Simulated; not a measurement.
# Simulated STM of Pt(111)-(2x1)-Pb surface alloy, part 2 of 2

What would an STM show on Pt(111)-(2x1)-Pb surface alloy at several biases?

Plane-wave DFT, PBE-D3(BJ), built-in PAW (the session's first sound run).

So far, work function, upper face (eV): step 2 (relaxing the slab) 3.68.

**3. Band densities for the images (continued)**

Band density in the ca plane at fractional y = 0.000, with atoms of Pt and Pb within 0.2 Å of it.

Values in units of 1e-1 Å⁻³, 8 rows by 16 columns, each cell a mean:
```
4.4 4.7 0.3 0.4 0.1 0.4 0.3 3.4 2.1 0.2 0.0 0.0 0.0 0.0 0.0 0.0
0.7 0.6 0.6 1.7 0.4 1.8 0.5 0.7 0.6 0.1 0.0 0.0 0.0 0.0 0.0 0.0
1.2 1.3 0.5 1.3 0.3 1.2 0.4 0.1 0.2 0.2 0.0 0.0 0.0 0.0 0.0 0.0
5.2 6.0 0.3 0.2 0.1 0.2 0.1 0.1 0.2 0.3 0.1 0.0 0.0 0.0 0.0 0.0
4.2 4.4 0.3 0.4 0.1 0.3 0.2 0.1 0.2 0.3 0.1 0.0 0.0 0.0 0.0 0.0
0.6 0.6 0.8 1.9 0.4 1.5 0.7 0.1 0.2 0.2 0.1 0.0 0.0 0.0 0.0 0.0
1.3 1.3 0.6 1.4 0.3 1.1 0.5 0.4 0.4 0.1 0.0 0.0 0.0 0.0 0.0 0.0
5.6 6.3 0.3 0.2 0.1 0.2 0.2 2.6 2.0 0.2 0.0 0.0 0.0 0.0 0.0 0.0
```
Columns run along c (16.0 Å, from fractional 0.32 to 0.98 of the cell), rows up along a (5.5 Å). Atoms in or near the plane, at fractional coordinates: Pt at (0.35, 0.00), Pt at (0.35, 0.50), Pt at (0.63, 0.97), Pb at (0.66, 0.47).

By hand: a state at energy E under a flat barrier decays with κ = 0.512 √(barrier in eV) Å⁻¹. For the window at +0.05 V the mean barrier is 3.65 − (+0.03) = 3.63 eV, so κ = 0.98 Å⁻¹ for states at the zone centre; the fit gives 1.07 Å⁻¹. It is larger, as for states with momentum along the surface, which decay faster.

Over the biases and setpoints the corrugation runs from 0.50 to 1.5 Å.

**4. Varying the input**

A run with a changed input: it repeats the earlier run that gave the images with kpoints.mp_grid.grid from [12, 24, 1] to [3, 6, 1]; its output block differs too.

The input, input.yaml:

```yaml
crystal:
  lattice:
    - [5.5437171645, 0.0, 0.0]
    - [1.3859292911, 2.4004999479, 0.0]
    - [0.0, 0.0, 24.2496391657]
  atoms:
    - { symbol: Pt, position: [0.0, 0.0, 0.3505206796] }
    - { symbol: Pt, position: [0.5, 0.0, 0.3505206796] }
    - { symbol: Pt, position: [0.16666667, 0.33333333, 0.4438504417] }
    - { symbol: Pt, position: [0.66666667, 0.33333333, 0.4438504417] }
    - { symbol: Pt, position: [0.3367695282, 0.6631429365, 0.5413797471] }
    - { symbol: Pt, position: [0.828273586, 0.6725224286, 0.5359133026] }
    - { symbol: Pt, position: [-0.0346714634, 0.0364840366, 0.6276765044] }
    - { symbol: Pb, position: [0.4666997402, 0.0344612043, 0.6632928429] }
kpoints:
  mp_grid: { grid: [3, 6, 1] }
hamiltonian:
  xc: pbe
  dispersion: d3bj
scf:
  occupations: { method: fermi_dirac, width: 0.05 }
  convergence: { dr2_threshold: 1.0e-09 }
  n_extra_bands: 18
efield:
  axis: 3
  dipole_correction: true
  ramp_position: 0.97
  ramp_width: 0.06
output:
  band_densities: [{ e_range: [-0.4, 0] }, { e_range: [0, 0.4] }]
  write_potential: true
  write_density: true
  volumetric_format: npy
```

Launch:

```console
$ dft run input.yaml --threads 4 --pin off --max-ram 6144MiB --backend cpu --events-out ev --progress --plain --runs-dir out
```

Run time: 14 s. Hardware: 4 threads of Arm Neoverse V1, shared host; peak memory 0.98 GiB.

| quantity | this run | earlier run | difference |
| --- | --- | --- | --- |
| work function, upper face (eV) | 3.710 | 3.653 | 0.057 |
| work function, lower face (eV) | 5.651 | 5.686 | -0.035 |
| dipole along the normal (e·Å) | 0.1428 | 0.1496 | -0.0068 |
| decay constant at -0.4 V (Å⁻¹) | 1.130 | 1.116 | 0.015 |
| corrugation at -0.4 V, setpoint from 3 Å (Å) | 1.456 | 1.067 | 0.39 |
| decay constant at +0.4 V (Å⁻¹) | 1.021 | 1.043 | -0.022 |
| corrugation at +0.4 V, setpoint from 3 Å (Å) | 0.7954 | 1.021 | -0.23 |

What moves beyond 0.01 in its unit (for the dipole 0.5 % and 5e-5 e·Å, for corrugations under 0.1 Å a tenth of their size): corrugation at -0.4 V, setpoint from 3 Å (+0.389 Å), corrugation at +0.4 V, setpoint from 3 Å (-0.225 Å), dipole along the normal (-0.00676 e·Å), work function, upper face (+0.0568 eV) and work function, lower face (-0.0351 eV), among others.

The change shows in the results, which are not taken further.

**5. Varying the input**

An input spoilt on purpose, to show how the run answers: it repeats the earlier run that gave the images with scf.mixing to algorithm: broyden, beta: 1.0, ndim: 1, preconditioner: none, and scf.max_iter set to 75; its output block differs too.

input.yaml: that of step 4 with these lines changed.

```diff
@@ -15,3 +15,3 @@
 kpoints:
-  mp_grid: { grid: [3, 6, 1] }
+  mp_grid: { grid: [12, 24, 1] }
 hamiltonian:
@@ -23,2 +23,4 @@
   n_extra_bands: 18
+  mixing: { algorithm: broyden, beta: 1.0, ndim: 1, preconditioner: none }
+  max_iter: 75
 efield:
```

Elapsed: 10 min, on 4 threads; peak memory 2.8 GiB.

Residual by cycle:

cycle, log10 residual and a bar:
```
        1        0.0 
        2        3.8 ######################
        3        2.1 ############
        4        4.8 ###########################
        5        5.1 #############################
        6        5.3 ##############################
```

The run was cut off at its time limit.

After 6 cycles the residual stands at 1.9e5.

The fault put into the input: mixing far too strong.

**6. Results**

| Quantity | Value |
| --- | --- |
| work function | 3.65 eV |
| filled states, sample bias -0.05 V, setpoint the mean density at 3 Å | corrugation 1.2 Å, highest over Pb |
| filled states, sample bias -0.05 V, setpoint the mean density at 4.5 Å | corrugation 0.87 Å, highest over Pb |
| filled states, sample bias -0.4 V, setpoint the mean density at 3 Å | corrugation 1.1 Å, highest over Pb |
| filled states, sample bias -0.4 V, setpoint the mean density at 4.5 Å | corrugation 0.69 Å, highest over Pb |
| filled states, sample bias -1.2 V, setpoint the mean density at 3 Å | corrugation 0.87 Å, highest over Pb |
| filled states, sample bias -1.2 V, setpoint the mean density at 4.5 Å | corrugation 0.58 Å, highest over Pb |
| empty states, sample bias +0.05 V, setpoint the mean density at 3 Å | corrugation 1.5 Å, highest over Pb |
| empty states, sample bias +0.05 V, setpoint the mean density at 4.5 Å | corrugation 0.91 Å, highest over Pb |
| empty states, sample bias +0.4 V, setpoint the mean density at 3 Å | corrugation 1.0 Å, highest over Pb |
| empty states, sample bias +0.4 V, setpoint the mean density at 4.5 Å | corrugation 0.64 Å, highest over Pb |
| empty states, sample bias +1.2 V, setpoint the mean density at 3 Å | corrugation 0.95 Å, highest over Pb |
| empty states, sample bias +1.2 V, setpoint the mean density at 4.5 Å | corrugation 0.50 Å, highest over Pb |

The bright spots lie over Pb in the filled states and over Pb in the empty states, with corrugations from 0.50 to 1.5 Å. Between 3 and 5 Å the density falls as exp(−2κz) with κ from 0.97 to 1.16 Å⁻¹, so the current drops by a factor of 7.0 to 10 per ångström. Windows of 0.1 eV or less hold few states of the mesh, so their images are sensitive to sampling. The Tersoff-Hamann model takes an s-wave tip and leaves out forces between tip and sample. The in-plane cell was held at the value typed in, not relaxed. Spin-orbit coupling is left out, which matters for the bands of elements this heavy.

[Logs are printed without paths, hosts, clocks, repeated set-up lines and the standing remarks that a program may print on its own settings, such as how far it seeks lower states.]

[Hosts, paths, dates, database ids (printed as entryN), source tags and the programs' standing remarks are cut or masked in the printed files.]
